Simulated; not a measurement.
# An H-terminated Ge(111) film of 18 planes: surface electronic structure, part 2 of 3

How far below the vacuum do the levels of an H-terminated Ge(111) film of 18 planes lie, and where along the normal do they sit?

DFT, PBEsol, plane-wave PAW, scalar-relativistic; PAW set soft_1.

So far: Set-up; Relaxing the atoms.

### Step 3. Bands by layer

This is the main run. States are solved along the surface zone's path and weighed by where they lie along the normal, since photoemission sees the top layers.

input.yaml reads:

```yaml
crystal:
  lattice:
    - [4.000810168, 0.0, 0.0]
    - [2.000405084, 3.4648032412, 0.0]
    - [0.0, 0.0, 44.0498445404]
  atoms:
    - { symbol: H, position: [0.0, 0.0, 0.8404670888] }
    - { symbol: Ge, position: [0.0, 0.0, 0.8052130306] }
    - { symbol: Ge, position: [0.6666666667, 0.6666666667, 0.7874621539] }
    - { symbol: Ge, position: [0.6666666667, 0.6666666667, 0.7319634745] }
    - { symbol: Ge, position: [0.3333333333, 0.3333333333, 0.7133947786] }
    - { symbol: Ge, position: [0.3333333333, 0.3333333333, 0.6577157331] }
    - { symbol: Ge, position: [0.0, 0.0, 0.6391433759] }
    - { symbol: Ge, position: [0.0, 0.0, 0.583427736] }
    - { symbol: Ge, position: [0.6666666667, 0.6666666667, 0.564888239] }
    - { symbol: Ge, position: [0.6666666667, 0.6666666667, 0.509269748] }
    - { symbol: Ge, position: [0.3333333333, 0.3333333333, 0.490730252] }
    - { symbol: Ge, position: [0.3333333333, 0.3333333333, 0.435111761] }
    - { symbol: Ge, position: [0.0, 0.0, 0.416572264] }
    - { symbol: Ge, position: [0.0, 0.0, 0.3608566241] }
    - { symbol: Ge, position: [0.6666666667, 0.6666666667, 0.3422842669] }
    - { symbol: Ge, position: [0.6666666667, 0.6666666667, 0.2866052214] }
    - { symbol: Ge, position: [0.3333333333, 0.3333333333, 0.2680365255] }
    - { symbol: Ge, position: [0.3333333333, 0.3333333333, 0.2125378461] }
    - { symbol: Ge, position: [0.0, 0.0, 0.1947869694] }
    - { symbol: H, position: [0.0, 0.0, 0.1595329112] }
kpoints:
  mp_grid: { grid: [6, 6, 1] }
scf:
  occupations: { method: fermi_dirac, width: 0.02 }
  n_extra_bands: 24
hamiltonian:
  xc: pbesol
  pseudopotentials: { kind: paw, paw: { folder: soft_1 }, xc_functional: pbe }
output:
  forces: true
  write_potential: true
  volumetric_format: []
  dos:
    projected:
      site_lists:
        layer_1: [0]
        layer_2: [1]
        layer_3: [2]
        middle: [9, 10]
        other_layers: [3, 4, 5, 6, 7, 8, 11, 12, 13, 14, 15, 16, 17, 18, 19]
    de: 0.05
    e_range: [-30, 12]
    method: { smearing: { sigma: 0.12, scheme: gaussian } }
  eigenstates:
    kpoints:
      - [-0.33333333, 0.33333333, 0.0]
      - [-0.375, 0.3125, 0.0]
      - [-0.41666667, 0.29166667, 0.0]
      - [-0.45833333, 0.27083333, 0.0]
      - [0.5, 0.25, 0.0]
      - [0.45833333, 0.22916667, 0.0]
      # [... 30 more points ...]
      - [-0.375, 0.25, 0.0]
      - [-0.35416667, 0.29166667, 0.0]
    e_range: [-8.0, 6.0]
    unfold:
      supercell_matrix: [[1, 0, 0], [0, 1, 0], [0, 0, 1]]
      layers:
        axis: 3
        edges: [0.068727, 0.240287, 0.419244, 0.580756, 0.759711, 0.931271]
```

Launch:

```console
dft run input.yaml --threads 4 --pin off --max-ram 11264MiB --backend cpu --events-out ev --progress --plain --runs-dir out
```

Numbers of over 12 decimals in the logs are rounded to 6 here.

The program printed:

```text
[...]
Crystal: 20 atoms, lattice volume = 610.620 Å³
Basis set: ecut = 420 eV, 12015 PW (Γ), exchange–correlation on 54×54×600 points (8 copies of the dense FFT grid, shifted against one another)
Bands: 151, of which v1, the nominal top of the filled ones, is band 127 counted from 1 (126 counted from 0)
Symmetry: 12 space group operations
[...]
k-points: 7 of 36
[...]
SCF iter  12: F=-76593.573968 eV  HF=-76593.573968 eV  |F-HF|=1.82e-9  |Δ(HF+E_count)|=   2.88e-9  Δρ=7.37e-7  dr2=4.40e-9  ethr=3.94e-11  ⟨swp⟩=15.4  Hψ=7949  notcnv=0
SCF 1 converged in 12 iterations: F = -76593.573968 eV  dr2 = 4.40e-9
[...]
NSCF: frozen V_eff on 38 k-points
[...]
SCF converged after 12 iterations
Free energy (F): -76593.573968 eV
[...]
Internal energy: -76593.573806 eV  (E = F + TS)
E sigma→0 (E₀):  -76593.573887 eV
Entropy (-TS):   -0.000162 eV (-0.008 meV/atom)
Fermi energy:    4.345845 eV
[...]
--- Forces (eV/Å), atoms counted from 1 ---
  atom   1  H      0.00000000     0.00000000     0.00458610
  atom   2  Ge    -0.00000000    -0.00000000    -0.00237085
  atom   3  Ge    -0.00000000     0.00000000    -0.00371300
  atom   4  Ge     0.00000000    -0.00000000     0.00168214
  atom   5  Ge     0.00000000     0.00000000     0.00084902
  atom   6  Ge     0.00000000    -0.00000000    -0.00195690
  atom   7  Ge    -0.00000000     0.00000000     0.00488712
  atom   8  Ge     0.00000000    -0.00000000     0.00777825
  atom   9  Ge    -0.00000000     0.00000000     0.02693389
  atom  10  Ge     0.00000000    -0.00000000    -0.02419680
  atom  11  Ge    -0.00000000     0.00000000     0.02419680
  atom  12  Ge    -0.00000000    -0.00000000    -0.02693389
  atom  13  Ge     0.00000000     0.00000000    -0.00777825
  atom  14  Ge     0.00000000    -0.00000000    -0.00488712
  atom  15  Ge     0.00000000     0.00000000     0.00195690
  atom  16  Ge     0.00000000    -0.00000000    -0.00084902
  atom  17  Ge    -0.00000000     0.00000000    -0.00168214
  atom  18  Ge    -0.00000000    -0.00000000     0.00371300
  atom  19  Ge    -0.00000000     0.00000000     0.00237085
  atom  20  H     -0.00000000    -0.00000000    -0.00458610
  max |Σ_I F_I| component: 6.07e-18 eV/Å
--- Band table (eV; the first three rows and the last of 7) ---
  k-point 0: bands = [... 123 lower, 4.0989, 4.0989, 4.2446, 4.2446, 4.4340, 4.4976, 4.5676, 4.6146, ... 20 higher]
  k-point 1: bands = [... 123 lower, 3.4318, 3.5994, 3.6554, 3.8085, 5.4030, 5.8197, 5.8582, 5.8738, ... 20 higher]
  k-point 2: bands = [... 123 lower, 2.7235, 2.9262, 2.9554, 3.1131, 4.8712, 4.9725, 5.1869, 5.3357, ... 20 higher]
  k-point 6: bands = [... 123 lower, 1.6922, 1.8598, 1.8928, 1.8928, 5.8369, 5.8371, 5.8371, 6.3225, ... 20 higher]
```

Elapsed: 43 s, on 4 threads of Intel Xeon Platinum 8375C at 2.90GHz (Ice Lake), shared host; peak memory 3.2 GiB.

This step gave:

```
zero of energy                                 : valence-band maximum
share of occupied states in no projected shell : 0.0019 of the occupied states in the window
ionisation potential, upper face               : 4.208 eV
ionisation potential, lower face               : 4.208 eV
```

A(k,E), total over k along the path and E. Zero: valence-band maximum.

Values in eV⁻¹, 12 rows by 16 columns, each cell a mean:
```
3.4 3.6 6.1 9.3 7.3 8.0 8.7 8.9 7.3 4.4 3.4 3.2 3.3 4.0 5.4 3.4
4.3 4.5 4.7 6.0 9.4 6.6 3.5 4.0 5.1 3.8 3.4 2.5 2.2 5.1 4.9 4.3
2.6 2.3 1.9 1.5 1.8 5.4 4.2 5.8 5.6 5.8 6.0 6.7 7.0 5.7 2.7 2.6
0.4 0.4 0.4 0.5 0.7 1.8 7.2 4.5 1.3 1.3 2.3 3.1 3.1 1.2 0.5 0.4
0.3 0.4 0.7 1.4 2.8 6.4 9.6 8.1 5.1 3.1 1.6 1.0 0.9 0.6 0.4 0.3
1.0 1.8 2.6 3.8 7.2 7.9 7.5 8.4 7.1 6.0 5.5 4.7 4.3 3.1 1.8 0.9
6.1 4.8 5.2 7.3 5.1 5.0 1.8 2.8 5.3 5.1 6.5 6.6 6.2 5.5 4.9 6.1
3.9 6.2 7.1 4.4 4.9 2.0 1.3 1.4 3.5 4.0 3.1 4.4 5.8 7.4 6.5 4.0
7.3 5.8 3.7 3.4 2.4 1.4 1.2 1.2 1.7 3.3 3.1 2.8 2.4 2.8 5.4 7.3
0.9 0.7 1.2 2.6 1.8 1.3 1.2 1.3 1.4 2.2 2.1 0.6 0.4 0.5 0.6 0.9
0.4 1.0 2.9 2.3 1.7 1.5 1.5 1.5 1.6 1.9 2.7 1.7 0.5 0.4 0.4 0.4
2.4 3.5 2.7 2.4 2.3 2.1 2.1 2.1 2.2 2.3 2.5 3.6 4.1 4.0 3.5 2.4
```
Columns: k along the path (Å⁻¹) from 0 to 2.48; rows upwards: E (eV) from -7.60 to 3.59.

A(k,E), top over k along the path and E. Zero: valence-band maximum.

Ten even steps from '_' (0.03 eV⁻¹) to '@' (1.58 eV⁻¹), each cell a mean:
```
----====++%%##**++**##@@@@@@%%%%**----------::::----==++----
--------==++%%@@**++++******++==--::::::..........::==------
::----------==**%%##--::::::::--::::............::====----::
::::::::::::::::--++==..__..--++**==------::::::==++--::::::
__________________..====..::++==--========++++++++--..______
____________________..==++++--..__..::::----====::..________
______________________::++--..__________........____________
__________________..::==**++--....__________________________
______________....--++##@@%%++==--::..______________________
__________....::==****%%######++++==--::::......____________
______......::++**==**==::--++++==++++====------::::..______
::::::::::--**++--====......::++----==++++++======--::::::::
----::--==**++::====....____..--==::::::--======++++==------
----==****==--====::__________..--==::::::::::----++++++==--
**####**====++==::..__________....--==----::::::----++##****
%%%%##**++==--....____......____....::==++++++**********%%%%
::......______....______________..........................::
____________..........................______________________
__________..............................____________________
________..................................__________________
______..::::::::::::::::::::::::::::::::::..________________
....::::::::::::::................::::::::::::::::::::::....
```
Columns: k along the path (Å⁻¹) from 0 to 2.48; rows upwards: E (eV) from -7.60 to 3.59.

A(k,E), middle over k along the path and E. Zero: valence-band maximum.

Ten even steps from '_' (0.07 eV⁻¹) to '@' (2.76 eV⁻¹), each cell a mean:
```
....::::++@@%%**++**%%##**######++--::::::--------====++::..
--::::::::==%%@@**++++********++==----::..........::==::::--
::::::--------**%%%%====--------::::::::..........====::::::
----------====++**%%++::....--****++======--::::==++====----
::::::::..........::**++::--**++++++++==++++++++++==::::::::
____________________::******==....::--====++++**++::..______
____________________..--##++::..______..::::::::..__________
________________..::==**%%##++--::..________________________
____________..::::++**##%%%%**++++==::..____________________
______....::..::******%%@@@@##**++========--::::....________
__..::::::::--****++****--++##****++++============----::..__
++++====--==##**====++::....==++==++****++========--::--++++
++==----==****----++::..__..::==--::--==**##******++++==++++
..::--++##++----++--..________::==::::::::==++++**##**==::..
--==**%%++----==--..__________..::==::::::::----==++##**==--
%%%%**--::::::--....____________..::--::::....____..::++##%%
::..________::::....____________....::..________________..::
__________::::........________......::::____________________
________::::::..__________________....::::__________________
______::::::......________________....::::::________________
____::--::..............................::--::......________
------::::..............................::--==********++==--
```
Columns: k along the path (Å⁻¹) from 0 to 2.48; rows upwards: E (eV) from -7.60 to 3.59.

Peaks of A(k,E) at the labelled points: for each region the eleven nearest the zero at most, each over 6 % of that point's highest, and the highest may be left out; weight and spread sum the levels within three half widths or 0.3 eV, so near peaks share levels. Peaks of the spectral function, the first 40 of 76 rows:

| point | weight on | E (eV) | A (1/eV) | weight near the peak | rms spread of levels (eV) |
| --- | --- | --- | --- | --- | --- |
| K | total | -4.3 | 11.3 | 9 | 0.128 |
| K | total | -3.6 | 4.818 | 4 | 0.276 |
| K | total | -2.56 | 8.805 | 8 | 0.162 |
| K | total | 1.6 | 5.731 | 6 | 0.25 |
| K | total | 2.08 | 5.944 | 6 | 0.25 |
| K | total | 2.74 | 4.699 | 3 | 0.124 |
| K | top | -4.2 | 1.626 | 1.26 | 0.141 |
| K | top | -3.6 | 1.252 | 1.188 | 0.275 |
| K | top | -2.58 | 0.745 | 0.578 | 0.147 |
| K | top | 1.64 | 0.32 | 0.464 | 0.218 |
| K | top | 2.08 | 0.656 | 0.464 | 0.218 |
| K | top | 2.76 | 0.741 | 0.508 | 0.126 |
| K | middle | -4.3 | 3.04 | 2.257 | 0.104 |
| K | middle | -2.7 | 2.063 | 2.144 | 0.186 |
| K | middle | -2.4 | 2.202 | 2.144 | 0.186 |
| K | middle | 1.6 | 1.807 | 1.349 | 0.209 |
| K | middle | 2.06 | 0.829 | 1.349 | 0.209 |
| K | middle | 2.74 | 1.118 | 0.741 | 0.12 |
| Γ | total | -6.06 | 2.002 | 1 | 0 |
| Γ | total | -5.28 | 1.948 | 1 | 0 |
| Γ | total | -4.42 | 1.941 | 1 | 0 |
| Γ | total | -3.46 | 2.01 | 1 | 0 |
| Γ | total | -2.48 | 2.316 | 1 | 0 |
| Γ | total | -1.22 | 12.05 | 11 | 0.209 |
| Γ | total | -0.52 | 10.44 | 13 | 0.337 |
| Γ | total | -0.1 | 10.31 | 14 | 0.35 |
| Γ | total | 0.26 | 10.03 | 11 | 0.301 |
| Γ | total | 2.84 | 9.157 | 11 | 0.295 |
| Γ | total | 3.4 | 8.803 | 11 | 0.303 |
| Γ | top | -7.22 | 0.427 | 0.496 | 0.296 |
| Γ | top | -6.74 | 0.438 | 0.413 | 0.242 |
| Γ | top | -6.08 | 0.365 | 0.187 | 0 |
| Γ | top | -5.28 | 0.297 | 0.153 | 0 |
| Γ | top | -4.42 | 0.258 | 0.132 | 0 |
| Γ | top | -3.46 | 0.258 | 0.129 | 0 |
| Γ | top | -2.48 | 0.299 | 0.137 | 0 |
| Γ | top | -0.56 | 1.536 | 1.983 | 0.329 |
| Γ | top | 0.36 | 1.117 | 1.217 | 0.319 |
| Γ | top | 3.42 | 1.744 | 2.066 | 0.29 |
| Γ | middle | -5.28 | 0.436 | 0.227 | 0 |

The DOS has structure finer than the step of the table below, so its rows give means over 2 eV, whole bins alone (the curve runs from -26.7 to 3.38 eV). Peaks (eV: height): total -24.6: 432; Ge 4p -3.7: 12.5, -2.6: 14.3, 1.7: 11.5, 3.0: 9.84; Ge 4s -10.6: 7.90, -9.7: 6.20, -7.7: 5.49, -7.5: 5.17; H 1s -6.7: 0.279, -4.2: 1.55; Ge 3d -24.6: 431.

Table of DOS by E, zero at the valence-band maximum; means over each step; values in states/eV/cell:

| E (eV) | total | Ge 4p | Ge 4s | H 1s | Ge 3d |
| --- | --- | --- | --- | --- | --- |
| -24 | 89.3 | 0.114 | 0.0455 | 0.00881 | 89.1 |
| -22 | 0 | 0 | 0 | 0 | 0 |
| -20 | 0 | 0 | 0 | 0 | 0 |
| -18 | 0 | 0 | 0 | 0 | 0 |
| -16 | 0 | 0 | 0 | 0 | 0 |
| -14 | 0 | 0 | 8.9e-5 | 0 | 0 |
| -12 | 2.82 | 0.515 | 2.25 | 0.0268 | 0.00252 |
| -10 | 6.09 | 1.46 | 4.50 | 0.0937 | 0.0149 |
| -8 | 5.11 | 1.99 | 2.96 | 0.119 | 0.0135 |
| -6 | 2.98 | 1.29 | 1.54 | 0.112 | 0.00921 |
| -4 | 8.15 | 6.92 | 0.697 | 0.444 | 0.0183 |
| -2 | 10.6 | 10.0 | 0.335 | 0.178 | 0.0305 |
| 0 | 2.42 | 1.83 | 0.459 | 0.0209 | 0.00803 |
| 2 | 9.90 | 6.16 | 2.46 | 0.153 | 0.0203 |

Simulated valence spectra by photon energy, shown to 13 eV, since a deeper line would dwarf them at some energies; the 100 % can be that line's tail at the edge; this run's widths, added to any smearing of the DOS itself: Gaussian 0.45 eV, Lorentzian 0.1 eV plus 0.08 an eV of depth. The intensity by binding energy, zero at the valence-band maximum; values in % of the maximum within 13 eV:

| binding energy (eV) | 21.2 eV | 60 eV | 1486.7 eV | 5414.7 eV | 8047.8 eV |
| --- | --- | --- | --- | --- | --- |
| -1.0 | 1.33 | 2.05 | 4.67 | 1.72 | 1.39 |
| -0.5 | 1.94 | 2.43 | 5.60 | 2.23 | 1.78 |
| 0.0 | 5.01 | 3.53 | 10.2 | 4.74 | 3.66 |
| 0.5 | 16.3 | 8.70 | 25.0 | 12.5 | 9.33 |
| 1.0 | 29.9 | 15.2 | 40.7 | 20.4 | 14.9 |
| 1.5 | 47.6 | 25.8 | 61.9 | 32.1 | 23.8 |
| 2.0 | 63.7 | 37.8 | 79.3 | 42.5 | 32.1 |
| 2.5 | 80.0 | 49.3 | 98.6 | 54.6 | 42.2 |
| 3.0 | 77.3 | 54.7 | 92.1 | 54.3 | 43.5 |
| 3.5 | 82.7 | 69.0 | 83.9 | 49.6 | 40.0 |
| 4.0 | 97.0 | 93.8 | 77.5 | 43.7 | 35.1 |
| 4.5 | 70.0 | 73.8 | 54.1 | 32.7 | 27.6 |
| 5.0 | 25.0 | 30.1 | 32.9 | 26.9 | 25.4 |
| 5.5 | 18.4 | 25.9 | 34.4 | 31.9 | 31.1 |
| 6.0 | 18.5 | 28.5 | 40.1 | 38.0 | 37.1 |
| 6.5 | 20.8 | 33.9 | 52.7 | 52.0 | 51.0 |
| 7.0 | 24.9 | 41.5 | 71.4 | 72.0 | 70.8 |
| 7.5 | 25.1 | 43.8 | 82.6 | 84.3 | 83.0 |
| 8.0 | 18.9 | 36.6 | 71.6 | 73.0 | 72.0 |
| 8.5 | 14.1 | 31.6 | 57.9 | 57.6 | 56.8 |
| 9.0 | 13.6 | 34.5 | 60.5 | 60.4 | 59.7 |
| 9.5 | 13.7 | 37.5 | 72.9 | 75.9 | 75.6 |
| 10.0 | 13.4 | 39.8 | 86.9 | 92.8 | 92.7 |
| 10.5 | 12.1 | 39.8 | 92.9 | 99.8 | 99.8 |
| 11.0 | 8.48 | 34.6 | 82.8 | 87.4 | 87.3 |
| 11.5 | - | 28.1 | 68.5 | 69.9 | 69.7 |
| 12.0 | - | 20.8 | 52.8 | 51.1 | 50.9 |
| 12.5 | - | 14.4 | 38.0 | 32.7 | 32.3 |

Maxima picked by a test of local sharpness, so broad peaks and shoulders can be missing; peaks within 0.45 eV of a curve's cut are left out. Valence peaks, by row:

| photon energy (eV) | binding energy (eV) | height (% of the maximum within 13 eV) | main shell | its share (%) |
| --- | --- | --- | --- | --- |
| 21.2 | 7.299 | 25.93 | H 1s | 54.03 |
| 21.2 | 4.149 | 100 | H 1s | 54.15 |
| 21.2 | 2.649 | 80.99 | Ge 4p | 70.87 |
| 60 | 24.6 | 550.3 | Ge 3d | 99.79 |
| 60 | 10.25 | 40.51 | Ge 4s | 61.34 |
| 60 | 7.349 | 44.29 | H 1s | 52.13 |
| 60 | 4.149 | 100 | H 1s | 89.81 |
| 1487 | 24.6 | 1639 | Ge 3d | 99.92 |
| 1487 | 10.45 | 93.08 | Ge 4s | 79.57 |
| 1487 | 7.549 | 82.79 | Ge 4s | 70.85 |
| 1487 | 2.599 | 100 | Ge 4p | 83.39 |
| 5415 | 24.65 | 181.3 | Ge 3d | 99.35 |
| 5415 | 10.45 | 100 | Ge 4s | 94.24 |
| 5415 | 7.549 | 84.58 | Ge 4s | 88.95 |
| 5415 | 2.699 | 56.41 | Ge 4p | 71.32 |
| 8048 | 24.65 | 83.21 | Ge 3d | 98.65 |
| 8048 | 10.45 | 100 | Ge 4s | 96.24 |
| 8048 | 7.549 | 83.25 | Ge 4s | 92.39 |
| 8048 | 2.799 | 44.34 | Ge 4p | 61.18 |

The planar mean, electrostatic potential oscillates, so the rows of the table below give means over windows of 3.23 Å about each position, cut where the curve ends. Its maxima inside the range that stand out by 2 % of the span (Å: eV): 10.6: 1.96, 13.8: 1.98, 17.2: 1.98, 20.4: 1.99, 23.6: 1.99, 26.9: 1.98, 30.2: 1.98, 33.5: 1.96. Its minima: 9.0: -8.05, 12.2: -7.94, 15.4: -7.89, 18.8: -7.95, 22.0: -7.96, 25.3: -7.95, 28.6: -7.89, 31.9: -7.94, 35.1: -8.05.

From the valence-band maximum. Table of planar mean, electrostatic potential by z; means over each step:

| z (Å) | planar mean, electrostatic potential (eV) |
| --- | --- |
| 1.61 | 4.21 |
| 4.84 | 4.15 |
| 8.07 | -2.19 |
| 11.30 | -3.03 |
| 14.53 | -2.99 |
| 17.76 | -2.99 |
| 20.99 | -3.00 |
| 24.22 | -3.00 |
| 27.45 | -2.98 |
| 30.68 | -2.97 |
| 33.91 | -3.06 |
| 37.14 | 1.70 |
| 40.37 | 4.21 |
| 43.60 | 4.21 |

[end of part 2 of 3]

[Logs are printed without paths, hosts, clocks, repeated set-up lines and the standing remarks that a program may print on its own settings, such as how far it seeks lower states.]

[Hosts, paths, dates, database ids (printed as entryN), source tags and the programs' standing remarks are cut or masked in the printed files.]

[Maps of the electrostatic potential energy from the program leave out the sawtooth potential of an applied field or a dipole correction, so their vacuum need not be flat; work functions include it.]
